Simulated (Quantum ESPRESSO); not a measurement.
# BaFeO3: cost and accuracy of the plane-wave cutoff, part 2 of 3

Aim: see how far moments and order energies of BaFeO3 move with the plane-wave cutoff, and what each rung costs.

Quantum ESPRESSO 7.5; LDA with U = 4.5 eV on Fe d (ortho-atomic projectors); plane waves with GBRV 1.5 LDA potentials, no spin-orbit coupling (settings of the first rung).

So far, largest spin moment in the atom's sphere (μB): step 2 (rung 1, start ferro +) 3.46; step 3 (rung 1, start antiferro q=(1/2,1/2,1/2) +-) 3.51; step 4 (rung 2, start ferro +) 3.60.

### 5. Rung 2, start antiferro q=(1/2,1/2,1/2) +-

pw.in

```
&CONTROL
  calculation = 'scf'
  prefix = 'pwscf'
  outdir = './tmp'
  pseudo_dir = './pseudo'
  disk_io = 'nowf'
/
&SYSTEM
  ibrav = 0
  celldm(1) = 8
  nat = 10
  ntyp = 4
  ecutwfc = 24
  ecutrho = 168
  nbnd = 58
  occupations = 'smearing'
  smearing = 'fd'
  degauss = 0.00999582
  nspin = 2
  starting_magnetization(1) = 0
  starting_magnetization(2) = 0.25
  starting_magnetization(3) = -0.25
  starting_magnetization(4) = 0
/
&ELECTRONS
  conv_thr = 2d-08
  electron_maxstep = 150
  mixing_beta = 0.3
/
ATOMIC_SPECIES
Ba    137.3270 ba_lda_v1.uspp.F.UPF
Fe1    55.8450 fe_lda_v1.5.uspp.F.UPF
Fe2    55.8450 fe_lda_v1.5.uspp.F.UPF
O      15.9990 o_lda_v1.2.uspp.F.UPF
CELL_PARAMETERS alat
   1.8668446939339    0.0000000000000    0.0000000000000
   0.9334223469669    0.9334223469669    0.0000000000000
   0.9334223469669    0.0000000000000    0.9334223469669
ATOMIC_POSITIONS crystal
Ba      0.0000000000    0.0000000000    0.0000000000
Ba      0.5000000000    0.0000000000    0.0000000000
Fe1     0.7500000000    0.5000000000    0.5000000000
Fe2     0.2500000000    0.5000000000    0.5000000000
O       0.5000000000    0.5000000000    0.5000000000
O       0.0000000000    0.5000000000    0.5000000000
O       0.0000000000    0.0000000000    0.5000000000
O       0.5000000000    0.0000000000    0.5000000000
O       0.0000000000    0.5000000000    0.0000000000
O       0.5000000000    0.5000000000    0.0000000000
K_POINTS automatic
3 6 6 0 0 0
HUBBARD {ortho-atomic}
U Fe1-3d 4.5000
U Fe2-3d 4.5000
```

Command:

```
> OMP_NUM_THREADS=1 mpirun -n 2 pw.x -nk 2 -in pw.in > pw.out
```

What it wrote:

```text
     [... lines left out ...]
Program PWSCF v.7.5 starts
     [... lines left out ...]
     number of atoms/cell      =           10
     [... lines left out ...]
     number of electrons       =        88.00
     number of Kohn-Sham states=           58
     kinetic-energy cutoff     =      24.0000  Ry
     charge density cutoff     =     168.0000  Ry
     scf convergence threshold =      2.0E-08
     [... lines left out ...]
     48 Sym. Ops., with inversion, found (24 have fractional translation)
     [... lines left out ...]
     number of k points=    10  Fermi-Dirac smearing, width (Ry)=  0.0100
     [... lines left out ...]
     iteration # 12     ecut=    24.00 Ry     beta= 0.30
     [... lines left out ...]
     Magnetic moment per site  (integrated on atomic sphere of radius R)
     atom   1 (R=0.272)  charge=  6.7812  magn= -0.0000
     atom   2 (R=0.272)  charge=  6.7812  magn= -0.0000
     atom   3 (R=0.193)  charge= 13.0383  magn=  3.6094
     atom   4 (R=0.193)  charge= 13.0383  magn= -3.6094
     atom   5 (R=0.193)  charge=  5.3577  magn=  0.0000
     atom   6 (R=0.193)  charge=  5.3577  magn=  0.0000
     atom   7 (R=0.193)  charge=  5.3581  magn=  0.0000
     atom   8 (R=0.193)  charge=  5.3581  magn=  0.0000
     atom   9 (R=0.193)  charge=  5.3581  magn=  0.0000
     atom  10 (R=0.193)  charge=  5.3581  magn=  0.0000
     [... lines left out ...]
     Tr[ns(  3)] (up, down, total) =   4.85099  0.98314  5.83413
     [... lines left out ...]
     Tr[ns(  4)] (up, down, total) =   0.98312  4.85098  5.83410
     [... lines left out ...]
     the Fermi energy is    10.2017 ev
!    total energy              =    -834.25270355 Ry
     estimated scf accuracy    <       0.00000002 Ry
     smearing contrib. (-TS)   =      -0.02531449 Ry
     [... lines left out ...]
     total magnetization       =     0.00 Bohr mag/cell
     absolute magnetization    =     7.98 Bohr mag/cell
     convergence has been achieved in  12 iterations
```

Elapsed: 49 s, on 2 MPI ranks of Intel Xeon Platinum 8175M at 2.50GHz (Skylake/Cascade Lake), shared host; peak memory 0.35 GiB; 97 s of CPU time.

Read from the output:

| Quantity | Value |
| --- | --- |
| magnetization | 0 μB |
| final state | antiferromagnetic |
| largest moment | 3.609 μB |

### 6. Rung 3, start ferro +

pw.in

```
&CONTROL
  calculation = 'scf'
  prefix = 'pwscf'
  outdir = './tmp'
  pseudo_dir = './pseudo'
  disk_io = 'nowf'
/
&SYSTEM
  ibrav = 0
  celldm(1) = 8
  nat = 5
  ntyp = 3
  ecutwfc = 32
  ecutrho = 224
  nbnd = 33
  occupations = 'smearing'
  smearing = 'fd'
  degauss = 0.00999582
  nspin = 2
  starting_magnetization(1) = 0
  starting_magnetization(2) = 0.25
  starting_magnetization(3) = 0
/
&ELECTRONS
  conv_thr = 1d-08
  electron_maxstep = 150
  mixing_beta = 0.3
/
ATOMIC_SPECIES
Ba    137.3270 ba_lda_v1.uspp.F.UPF
Fe     55.8450 fe_lda_v1.5.uspp.F.UPF
O      15.9990 o_lda_v1.2.uspp.F.UPF
CELL_PARAMETERS alat
   0.9334223469669    0.0000000000000    0.0000000000000
   0.0000000000000    0.9334223469669    0.0000000000000
   0.0000000000000    0.0000000000000    0.9334223469669
ATOMIC_POSITIONS crystal
Ba      0.0000000000    0.0000000000    0.0000000000
Fe      0.5000000000    0.5000000000    0.5000000000
O       0.0000000000    0.5000000000    0.5000000000
O       0.5000000000    0.0000000000    0.5000000000
O       0.5000000000    0.5000000000    0.0000000000
K_POINTS automatic
6 6 6 0 0 0
HUBBARD {ortho-atomic}
U Fe-3d 4.5000
```

What it wrote:

```text
     [... lines left out ...]
Program PWSCF v.7.5 starts
     [... lines left out ...]
     number of atoms/cell      =            5
     [... lines left out ...]
     number of electrons       =        44.00
     number of Kohn-Sham states=           33
     kinetic-energy cutoff     =      32.0000  Ry
     charge density cutoff     =     224.0000  Ry
     scf convergence threshold =      1.0E-08
     [... lines left out ...]
     48 Sym. Ops., with inversion, found
     [... lines left out ...]
     number of k points=    20  Fermi-Dirac smearing, width (Ry)=  0.0100
     [... lines left out ...]
     iteration # 13     ecut=    32.00 Ry     beta= 0.30
     [... lines left out ...]
     Magnetic moment per site  (integrated on atomic sphere of radius R)
     atom   1 (R=0.272)  charge=  6.7845  magn=  0.0082
     atom   2 (R=0.193)  charge= 12.9389  magn=  3.5791
     atom   3 (R=0.193)  charge=  5.3592  magn=  0.0813
     atom   4 (R=0.193)  charge=  5.3592  magn=  0.0813
     atom   5 (R=0.193)  charge=  5.3592  magn=  0.0813
     [... lines left out ...]
     Tr[ns(  2)] (up, down, total) =   4.79716  0.95146  5.74862
     [... lines left out ...]
     the Fermi energy is    10.3590 ev
!    total energy              =    -417.60444874 Ry
     estimated scf accuracy    <          9.6E-10 Ry
     smearing contrib. (-TS)   =      -0.00703271 Ry
     [... lines left out ...]
     total magnetization       =     4.18 Bohr mag/cell
     absolute magnetization    =     4.34 Bohr mag/cell
     convergence has been achieved in  13 iterations
```

The job ended after 30 s (2 MPI ranks; peak memory 0.25 GiB).

This step gave:

```yaml
magnetization: 4.178 μB
final_state: ferromagnetic
largest_moment: 3.579 μB
```

### 7. Rung 3, start antiferro q=(1/2,1/2,1/2) +-

pw.in

```
&CONTROL
  calculation = 'scf'
  prefix = 'pwscf'
  outdir = './tmp'
  pseudo_dir = './pseudo'
  disk_io = 'nowf'
/
&SYSTEM
  ibrav = 0
  celldm(1) = 8
  nat = 10
  ntyp = 4
  ecutwfc = 32
  ecutrho = 224
  nbnd = 58
  occupations = 'smearing'
  smearing = 'fd'
  degauss = 0.00999582
  nspin = 2
  starting_magnetization(1) = 0
  starting_magnetization(2) = 0.25
  starting_magnetization(3) = -0.25
  starting_magnetization(4) = 0
/
&ELECTRONS
  conv_thr = 2d-08
  electron_maxstep = 150
  mixing_beta = 0.3
/
ATOMIC_SPECIES
Ba    137.3270 ba_lda_v1.uspp.F.UPF
Fe1    55.8450 fe_lda_v1.5.uspp.F.UPF
Fe2    55.8450 fe_lda_v1.5.uspp.F.UPF
O      15.9990 o_lda_v1.2.uspp.F.UPF
CELL_PARAMETERS alat
   1.8668446939339    0.0000000000000    0.0000000000000
   0.9334223469669    0.9334223469669    0.0000000000000
   0.9334223469669    0.0000000000000    0.9334223469669
ATOMIC_POSITIONS crystal
Ba      0.0000000000    0.0000000000    0.0000000000
Ba      0.5000000000    0.0000000000    0.0000000000
Fe1     0.7500000000    0.5000000000    0.5000000000
Fe2     0.2500000000    0.5000000000    0.5000000000
O       0.5000000000    0.5000000000    0.5000000000
O       0.0000000000    0.5000000000    0.5000000000
O       0.0000000000    0.0000000000    0.5000000000
O       0.5000000000    0.0000000000    0.5000000000
O       0.0000000000    0.5000000000    0.0000000000
O       0.5000000000    0.5000000000    0.0000000000
K_POINTS automatic
3 6 6 0 0 0
HUBBARD {ortho-atomic}
U Fe1-3d 4.5000
U Fe2-3d 4.5000
```

What it wrote:

```text
     [... lines left out ...]
Program PWSCF v.7.5 starts
     [... lines left out ...]
     number of atoms/cell      =           10
     [... lines left out ...]
     number of electrons       =        88.00
     number of Kohn-Sham states=           58
     kinetic-energy cutoff     =      32.0000  Ry
     charge density cutoff     =     224.0000  Ry
     scf convergence threshold =      2.0E-08
     [... lines left out ...]
     48 Sym. Ops., with inversion, found (24 have fractional translation)
     [... lines left out ...]
     number of k points=    10  Fermi-Dirac smearing, width (Ry)=  0.0100
     [... lines left out ...]
     iteration # 13     ecut=    32.00 Ry     beta= 0.30
     [... lines left out ...]
     Magnetic moment per site  (integrated on atomic sphere of radius R)
     atom   1 (R=0.272)  charge=  6.7813  magn=  0.0000
     atom   2 (R=0.272)  charge=  6.7813  magn=  0.0000
     atom   3 (R=0.193)  charge= 12.9703  magn=  3.5710
     atom   4 (R=0.193)  charge= 12.9702  magn= -3.5710
     atom   5 (R=0.193)  charge=  5.3529  magn=  0.0000
     atom   6 (R=0.193)  charge=  5.3529  magn=  0.0000
     atom   7 (R=0.193)  charge=  5.3529  magn=  0.0000
     atom   8 (R=0.193)  charge=  5.3529  magn=  0.0000
     atom   9 (R=0.193)  charge=  5.3529  magn=  0.0000
     atom  10 (R=0.193)  charge=  5.3529  magn=  0.0000
     [... lines left out ...]
     Tr[ns(  3)] (up, down, total) =   4.81910  0.96731  5.78641
     [... lines left out ...]
     Tr[ns(  4)] (up, down, total) =   0.96729  4.81909  5.78638
     [... lines left out ...]
     the Fermi energy is    10.2191 ev
!    total energy              =    -835.17816565 Ry
     estimated scf accuracy    <          5.4E-09 Ry
     smearing contrib. (-TS)   =      -0.02340705 Ry
     [... lines left out ...]
     total magnetization       =     0.00 Bohr mag/cell
     absolute magnetization    =     7.92 Bohr mag/cell
     convergence has been achieved in  13 iterations
```

Elapsed: 88 s, on 2 MPI ranks; peak memory 0.54 GiB; 2.9 min of CPU time.

This step gave:

* magnetization: 0 μB
* final state: antiferromagnetic
* largest moment: 3.571 μB

### 8. Rung 4, start ferro +

pw.in

```
&CONTROL
  calculation = 'scf'
  prefix = 'pwscf'
  outdir = './tmp'
  pseudo_dir = './pseudo'
  disk_io = 'nowf'
/
&SYSTEM
  ibrav = 0
  celldm(1) = 8
  nat = 5
  ntyp = 3
  ecutwfc = 40
  ecutrho = 280
  nbnd = 33
  occupations = 'smearing'
  smearing = 'fd'
  degauss = 0.00999582
  nspin = 2
  starting_magnetization(1) = 0
  starting_magnetization(2) = 0.25
  starting_magnetization(3) = 0
/
&ELECTRONS
  conv_thr = 1d-08
  electron_maxstep = 150
  mixing_beta = 0.3
/
ATOMIC_SPECIES
Ba    137.3270 ba_lda_v1.uspp.F.UPF
Fe     55.8450 fe_lda_v1.5.uspp.F.UPF
O      15.9990 o_lda_v1.2.uspp.F.UPF
CELL_PARAMETERS alat
   0.9334223469669    0.0000000000000    0.0000000000000
   0.0000000000000    0.9334223469669    0.0000000000000
   0.0000000000000    0.0000000000000    0.9334223469669
ATOMIC_POSITIONS crystal
Ba      0.0000000000    0.0000000000    0.0000000000
Fe      0.5000000000    0.5000000000    0.5000000000
O       0.0000000000    0.5000000000    0.5000000000
O       0.5000000000    0.0000000000    0.5000000000
O       0.5000000000    0.5000000000    0.0000000000
K_POINTS automatic
6 6 6 0 0 0
HUBBARD {ortho-atomic}
U Fe-3d 4.5000
```

What it wrote:

```text
     [... lines left out ...]
Program PWSCF v.7.5 starts
     [... lines left out ...]
     number of atoms/cell      =            5
     [... lines left out ...]
     number of electrons       =        44.00
     number of Kohn-Sham states=           33
     kinetic-energy cutoff     =      40.0000  Ry
     charge density cutoff     =     280.0000  Ry
     scf convergence threshold =      1.0E-08
     [... lines left out ...]
     48 Sym. Ops., with inversion, found
     [... lines left out ...]
     number of k points=    20  Fermi-Dirac smearing, width (Ry)=  0.0100
     [... lines left out ...]
     iteration # 13     ecut=    40.00 Ry     beta= 0.30
     [... lines left out ...]
     Magnetic moment per site  (integrated on atomic sphere of radius R)
     atom   1 (R=0.272)  charge=  6.7824  magn=  0.0081
     atom   2 (R=0.193)  charge= 12.9336  magn=  3.5786
     atom   3 (R=0.193)  charge=  5.3594  magn=  0.0804
     atom   4 (R=0.193)  charge=  5.3594  magn=  0.0804
     atom   5 (R=0.193)  charge=  5.3594  magn=  0.0804
     [... lines left out ...]
     Tr[ns(  2)] (up, down, total) =   4.79669  0.94919  5.74588
     [... lines left out ...]
     the Fermi energy is    10.3635 ev
!    total energy              =    -417.62313229 Ry
     estimated scf accuracy    <          9.1E-10 Ry
     smearing contrib. (-TS)   =      -0.00701781 Ry
     [... lines left out ...]
     total magnetization       =     4.18 Bohr mag/cell
     absolute magnetization    =     4.34 Bohr mag/cell
     convergence has been achieved in  13 iterations
```

The job ended after 39 s (2 MPI ranks; peak memory 0.43 GiB).

This step gave:

| Property | Result |
| --- | --- |
| magnetization | 4.177 μB |
| final state | ferromagnetic |
| largest moment | 3.579 μB |

### 9. Rung 4, start antiferro q=(1/2,1/2,1/2) +-

pw.in

```
&CONTROL
  calculation = 'scf'
  prefix = 'pwscf'
  outdir = './tmp'
  pseudo_dir = './pseudo'
  disk_io = 'nowf'
/
&SYSTEM
  ibrav = 0
  celldm(1) = 8
  nat = 10
  ntyp = 4
  ecutwfc = 40
  ecutrho = 280
  nbnd = 58
  occupations = 'smearing'
  smearing = 'fd'
  degauss = 0.00999582
  nspin = 2
  starting_magnetization(1) = 0
  starting_magnetization(2) = 0.25
  starting_magnetization(3) = -0.25
  starting_magnetization(4) = 0
/
&ELECTRONS
  conv_thr = 2d-08
  electron_maxstep = 150
  mixing_beta = 0.3
/
ATOMIC_SPECIES
Ba    137.3270 ba_lda_v1.uspp.F.UPF
Fe1    55.8450 fe_lda_v1.5.uspp.F.UPF
Fe2    55.8450 fe_lda_v1.5.uspp.F.UPF
O      15.9990 o_lda_v1.2.uspp.F.UPF
CELL_PARAMETERS alat
   1.8668446939339    0.0000000000000    0.0000000000000
   0.9334223469669    0.9334223469669    0.0000000000000
   0.9334223469669    0.0000000000000    0.9334223469669
ATOMIC_POSITIONS crystal
Ba      0.0000000000    0.0000000000    0.0000000000
Ba      0.5000000000    0.0000000000    0.0000000000
Fe1     0.7500000000    0.5000000000    0.5000000000
Fe2     0.2500000000    0.5000000000    0.5000000000
O       0.5000000000    0.5000000000    0.5000000000
O       0.0000000000    0.5000000000    0.5000000000
O       0.0000000000    0.0000000000    0.5000000000
O       0.5000000000    0.0000000000    0.5000000000
O       0.0000000000    0.5000000000    0.0000000000
O       0.5000000000    0.5000000000    0.0000000000
K_POINTS automatic
3 6 6 0 0 0
HUBBARD {ortho-atomic}
U Fe1-3d 4.5000
U Fe2-3d 4.5000
```

What it wrote:

```text
     [... lines left out ...]
Program PWSCF v.7.5 starts
     [... lines left out ...]
     number of atoms/cell      =           10
     [... lines left out ...]
     number of electrons       =        88.00
     number of Kohn-Sham states=           58
     kinetic-energy cutoff     =      40.0000  Ry
     charge density cutoff     =     280.0000  Ry
     scf convergence threshold =      2.0E-08
     [... lines left out ...]
     48 Sym. Ops., with inversion, found (24 have fractional translation)
     [... lines left out ...]
     number of k points=    10  Fermi-Dirac smearing, width (Ry)=  0.0100
     [... lines left out ...]
     iteration # 13     ecut=    40.00 Ry     beta= 0.30
     [... lines left out ...]
     Magnetic moment per site  (integrated on atomic sphere of radius R)
     atom   1 (R=0.272)  charge=  6.7804  magn=  0.0000
     atom   2 (R=0.272)  charge=  6.7804  magn=  0.0000
     atom   3 (R=0.193)  charge= 12.9652  magn=  3.5706
     atom   4 (R=0.193)  charge= 12.9652  magn= -3.5706
     atom   5 (R=0.193)  charge=  5.3535  magn=  0.0000
     atom   6 (R=0.193)  charge=  5.3535  magn=  0.0000
     atom   7 (R=0.193)  charge=  5.3535  magn=  0.0000
     atom   8 (R=0.193)  charge=  5.3535  magn=  0.0000
     atom   9 (R=0.193)  charge=  5.3535  magn=  0.0000
     atom  10 (R=0.193)  charge=  5.3535  magn=  0.0000
     [... lines left out ...]
     Tr[ns(  3)] (up, down, total) =   4.81851  0.96509  5.78359
     [... lines left out ...]
     Tr[ns(  4)] (up, down, total) =   0.96507  4.81851  5.78358
     [... lines left out ...]
     the Fermi energy is    10.2239 ev
!    total energy              =    -835.21525224 Ry
     estimated scf accuracy    <          3.9E-09 Ry
     smearing contrib. (-TS)   =      -0.02336338 Ry
     [... lines left out ...]
     total magnetization       =     0.00 Bohr mag/cell
     absolute magnetization    =     7.93 Bohr mag/cell
     convergence has been achieved in  13 iterations
```

Run time: 2.5 min. Hardware: 2 MPI ranks; peak memory 0.69 GiB.

Read from the output:

- magnetization: 0 μB
- final state: antiferromagnetic
- largest moment: 3.571 μB

### 10. Rung 5, start ferro +

pw.in

```
&CONTROL
  calculation = 'scf'
  prefix = 'pwscf'
  outdir = './tmp'
  pseudo_dir = './pseudo'
  disk_io = 'nowf'
/
&SYSTEM
  ibrav = 0
  celldm(1) = 8
  nat = 5
  ntyp = 3
  ecutwfc = 56
  ecutrho = 392
  nbnd = 33
  occupations = 'smearing'
  smearing = 'fd'
  degauss = 0.00999582
  nspin = 2
  starting_magnetization(1) = 0
  starting_magnetization(2) = 0.25
  starting_magnetization(3) = 0
/
&ELECTRONS
  conv_thr = 1d-08
  electron_maxstep = 150
  mixing_beta = 0.3
/
ATOMIC_SPECIES
Ba    137.3270 ba_lda_v1.uspp.F.UPF
Fe     55.8450 fe_lda_v1.5.uspp.F.UPF
O      15.9990 o_lda_v1.2.uspp.F.UPF
CELL_PARAMETERS alat
   0.9334223469669    0.0000000000000    0.0000000000000
   0.0000000000000    0.9334223469669    0.0000000000000
   0.0000000000000    0.0000000000000    0.9334223469669
ATOMIC_POSITIONS crystal
Ba      0.0000000000    0.0000000000    0.0000000000
Fe      0.5000000000    0.5000000000    0.5000000000
O       0.0000000000    0.5000000000    0.5000000000
O       0.5000000000    0.0000000000    0.5000000000
O       0.5000000000    0.5000000000    0.0000000000
K_POINTS automatic
6 6 6 0 0 0
HUBBARD {ortho-atomic}
U Fe-3d 4.5000
```

What it wrote:

```text
     [... lines left out ...]
Program PWSCF v.7.5 starts
     [... lines left out ...]
     number of atoms/cell      =            5
     [... lines left out ...]
     number of electrons       =        44.00
     number of Kohn-Sham states=           33
     kinetic-energy cutoff     =      56.0000  Ry
     charge density cutoff     =     392.0000  Ry
     scf convergence threshold =      1.0E-08
     [... lines left out ...]
     48 Sym. Ops., with inversion, found
     [... lines left out ...]
     number of k points=    20  Fermi-Dirac smearing, width (Ry)=  0.0100
     [... lines left out ...]
     iteration # 13     ecut=    56.00 Ry     beta= 0.30
     [... lines left out ...]
     Magnetic moment per site  (integrated on atomic sphere of radius R)
     atom   1 (R=0.272)  charge=  6.7828  magn=  0.0081
     atom   2 (R=0.193)  charge= 12.9331  magn=  3.5786
     atom   3 (R=0.193)  charge=  5.3589  magn=  0.0805
     atom   4 (R=0.193)  charge=  5.3589  magn=  0.0805
     atom   5 (R=0.193)  charge=  5.3589  magn=  0.0805
     [... lines left out ...]
     Tr[ns(  2)] (up, down, total) =   4.79684  0.94932  5.74616
     [... lines left out ...]
     the Fermi energy is    10.3618 ev
!    total energy              =    -417.62581124 Ry
     estimated scf accuracy    <          9.7E-10 Ry
     smearing contrib. (-TS)   =      -0.00702296 Ry
     [... lines left out ...]
     total magnetization       =     4.18 Bohr mag/cell
     absolute magnetization    =     4.34 Bohr mag/cell
     convergence has been achieved in  13 iterations
```

Run time: 81 s. Hardware: 2 MPI ranks; peak memory 0.56 GiB.

Read from the output:

| Item | Value |
| --- | --- |
| magnetization | 4.177 μB |
| final state | ferromagnetic |
| largest moment | 3.579 μB |

[end of part 2 of 3]

[Logs and program files are shortened in this print: banners, set-up blocks, solver, clock and traceback lines can be left out without a mark of their own.]

[Logs are printed without paths, hosts, clocks, repeated set-up lines and the standing remarks that a program may print on its own settings, such as how far it seeks lower states.]

[Hosts, paths, dates, database ids (printed as entryN), source tags and the programs' standing remarks are cut or masked in the printed files.]

[Where a cell is said to come from a database of computed structures, the database is the Materials Project.]
